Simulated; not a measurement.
Computed results, one entry a study.

**Random alloy of the diamond Si-Ge line, x = 0.125 (64 atoms): geometry optimisation**

The cell holds 64 atoms: 56 Si and 8 Ge. Cell: a = 11.003 Å, b = 11.003 Å, c = 11.002 Å, α = 90.0°, β = 90.0°, γ = 90.0°. It derives from Si (diamond Si-Ge) and Ge, repeated 2×2×2. diamond Si-Ge: 64 atoms, 8 of 64 Si sites given to Ge at random, cell and internal coordinates interpolated linearly between the end members (Vegard's rule), displaced by a Gaussian of 0.02 Å. Lattice constants are starting values near those of PBE; then relaxed.

| Property | Result |
| --- | --- |
| method | Kohn-Sham DFT, PBE, PAW (set soft_2), plane waves (and 3 further levels or steps) |
| program | unnamed code |
| settings of one run | cutoff 420 eV, 2×2×2 k-mesh, Fermi-Dirac occupations, smearing width 0.025 eV, threads 4, repeats 1×1×1, PAW set soft 2 |
| cost | 7 runs, 15 min in all on 4 threads of Arm Neoverse V1, shared host (the runs of this entry) |
| notes | Between filled and empty levels lie 0.605 eV (on the run’s k-points); a semilocal functional tends to put such gaps too low. The host structure and its lattice constant were typed by rule, without a check against the phase diagram. |
| energy change in the relaxation | -12.19 meV/atom |
| r.m.s. displacement | 0.045 Å |
| largest displacement | 0.086 Å |
| free energy per atom | -1093.1972 eV/atom |
| density | 2.685 g/cm³ |
| pressure | -0.001586 GPa |
| r.m.s. force component | 0.00058 eV/Å |
| spacing of highest filled and lowest empty level | 0.6051 eV |
| wall time of the 7 DFT runs | 15 min |

Relaxation lowers the energy by 12.2 meV/atom and moves atoms by 0.045 Å r.m.s.; the r.m.s. force component goes from 0.37 to 5.8e-4 eV/Å. Displacements are taken in the final cell, so they leave out its strain. By the final cutoffs no bond was broken or made. The cell shrank by 0.2 % in volume.

[Hosts, paths, dates, database ids (printed as entryN), source tags and the programs' standing remarks are cut or masked in the printed files.]
